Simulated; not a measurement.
```
! title: Sn2B3Rh, from a guessed structure to a relaxed one
! method: DFT, PBEsol, plane-wave PAW, files of the set soft_1, scalar-relativistic, no spin, cell and ions relaxed at zero pressure; PAW set soft_1 (and 1 further level or step)
! program: unnamed code
! settings of one run: cutoff 420 eV, 7×7×7 k-mesh, Fermi-Dirac occupations, smearing width 0.05 eV, PAW set soft 1
! cost: 2 runs, 23 s in all on 4 threads of Arm Neoverse V2, shared host (the runs of this entry)
! notes: Bands cross the Fermi level, so it is a metal or semimetal at this level. The runs have no spin, and magnetism wasn’t tested.
! space group, relaxed: R-3m
! conventional cell: a = 5.429, b = 5.429, c = 9.758 Å; α = 90.0°, β = 90.0°, γ = 120.0°
! volume per atom: 13.84 Å³ (guess 13.33)
CELL_PARAMETERS angstrom
2.71465 1.56730 3.25266
-2.71465 1.56730 3.25266
0.00000 -3.13461 3.25266
ATOMIC_POSITIONS crystal
Sn 0.35715 0.35715 0.35715
Sn 0.64285 0.64285 0.64285
Rh 0.00000 0.00000 0.00000
B 0.00000 0.00000 0.50000
B 0.50000 0.00000 0.00000
B 0.00000 0.50000 0.00000
```

[Logs are printed without paths, hosts, clocks, repeated set-up lines and the standing remarks that a program may print on its own settings, such as how far it seeks lower states.]

[Hosts, paths, dates, database ids (printed as entryN), source tags and the programs' standing remarks are cut or masked in the printed files.]
